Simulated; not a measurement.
```
! title: Stack of 1T-PtSe2 under 1T-SnSe2, shifted by a third of the diagonal in a perpendicular field
! method: plane-wave DFT, PBE-D3(BJ), built-in PAW (and 1 further level or step)
! program: unnamed code
! settings of one run: cutoff 420 eV, 12×12×1 k-mesh, smearing width 0.02585 eV, 2 layers, stack of 1T-PtSe2 under 1T-SnSe2, shifted by a third of the diagonal, PAW set soft 2
! cost: 4 runs, 6.8 min in all on 4 threads of Intel Xeon at 2.50GHz (Skylake/Cascade Lake), shared host (the runs of this entry)
! notes: The program’s warnings: xc potential rough in thin density. Semilocal functionals give gaps that are too small, and excitons are not included. Spin-orbit coupling is left out, which matters for the bands of elements this heavy.
! gap without field: 0.304 eV
! ionisation energy, upper face: 5.40 eV
! electron affinity, upper face: 5.10 eV
! equivalent conductor thickness, atoms held: 10.3 Å
CELL_PARAMETERS angstrom
3.77201 0.00000 0.00000
-1.88600 3.26665 0.00000
0.00000 0.00000 26.57365
ATOMIC_POSITIONS crystal
Se 0.66667 0.33333 0.33868
Pt 0.00000 0.00000 0.38718
Se 0.33333 0.66667 0.43544
Se 0.00000 0.00000 0.53936
Sn 0.33333 0.66667 0.60059
Se 0.66667 0.33333 0.66132
```

```
! title: Antimonene bilayer (AB) in a perpendicular field
! method: plane-wave DFT, PBE-D3(BJ), built-in PAW (and 1 further level or step)
! program: unnamed code
! settings of one run: cutoff 420 eV, 12×12×1 k-mesh, smearing width 0.02585 eV, 2 layers, stack antimonene bilayer (AB), PAW set soft 2
! cost: 12 runs, 6.4 min in all on 4 threads of Intel Xeon at 2.50GHz (Skylake/Cascade Lake), shared host (the runs of this entry)
! notes: The program’s warnings: xc potential rough in thin density. Semilocal functionals give gaps that are too small, and excitons are not included. Spin-orbit coupling is left out, which matters for the bands of elements this heavy.
! gap without field: 0.165 eV
! ionisation energy, upper face: 4.00 eV
! electron affinity, upper face: 3.83 eV
! equivalent conductor thickness, atoms held: 8.28 Å
CELL_PARAMETERS angstrom
4.19278 0.00000 0.00000
-2.09639 3.63105 0.00000
0.00000 0.00000 23.48689
ATOMIC_POSITIONS crystal
Sb 0.66667 0.33333 0.38319
Sb 0.33333 0.66667 0.45063
Sb 0.00000 0.00000 0.54937
Sb 0.66667 0.33333 0.61681
```

[Logs are printed without paths, hosts, clocks, repeated set-up lines and the standing remarks that a program may print on its own settings, such as how far it seeks lower states.]

[Hosts, paths, dates, database ids (printed as entryN), source tags and the programs' standing remarks are cut or masked in the printed files.]

[Maps of the electrostatic potential energy from the program leave out the sawtooth potential of an applied field or a dipole correction, so their vacuum need not be flat; planar profiles and work functions include it.]
